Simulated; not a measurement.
Computed results, one entry a study.

```xyz
13
Lattice="3.020 0.000 0.000 0.000 3.020 0.000 0.000 0.000 36.120" Properties=species:S:1:pos:R:3 subject="Surface bands of V(100), 13 layers" method="plane-wave DFT, PBEsol, built-in PAW" program="unnamed code" settings_of_one_run="cutoff 420 eV, 14×14×1 k-mesh, Fermi-Dirac occupations, smearing width 0.05 eV, surface V(100), 13 layers" cost="3 runs, 10 min in all on 4 threads of Intel Xeon Platinum 8259CL at 2.50GHz (Skylake/Cascade Lake), shared host (the runs of this entry)" notes="This run has no spin polarisation, although V can carry a moment. The program’s warnings: xc potential rough in thin density. The main runs have no spin polarisation; a magnetic state could lie lower and would change these results. The in-plane lattice is held at a typed value, so part of the relaxation answers the strain against the functional’s own lattice constant. Image-potential states are missing at this level, since the potential falls off too fast in the vacuum." work_function="3.77 eV" surface_weighted_level_nearest_the_fermi_level_at_the_zone_centre="0.0801 eV" surface_weighted_level_nearest_the_fermi_level_at_m="-0.844 eV" surface_weighted_level_nearest_the_fermi_level_at_x="-1.05 eV"
V     0.000    0.000    9.361
V     1.510    1.510   10.604
V     0.000    0.000   12.079
V     1.510    1.510   13.530
V     0.000    0.000   15.040
V     1.510    1.510   16.550
V     0.000    0.000   18.060
V     1.510    1.510   19.570
V     0.000    0.000   21.080
V     1.510    1.510   22.590
V     0.000    0.000   24.041
V     1.510    1.510   25.516
V     0.000    0.000   26.759
```

[Logs are printed without paths, hosts, clocks, repeated set-up lines and the standing remarks that a program may print on its own settings, such as how far it seeks lower states.]

[Hosts, paths, dates, database ids (printed as entryN), source tags and the programs' standing remarks are cut or masked in the printed files.]

[Maps of the electrostatic potential energy from the program leave out the sawtooth potential of an applied field or a dipole correction, so their vacuum need not be flat; planar profiles and work functions include it.]
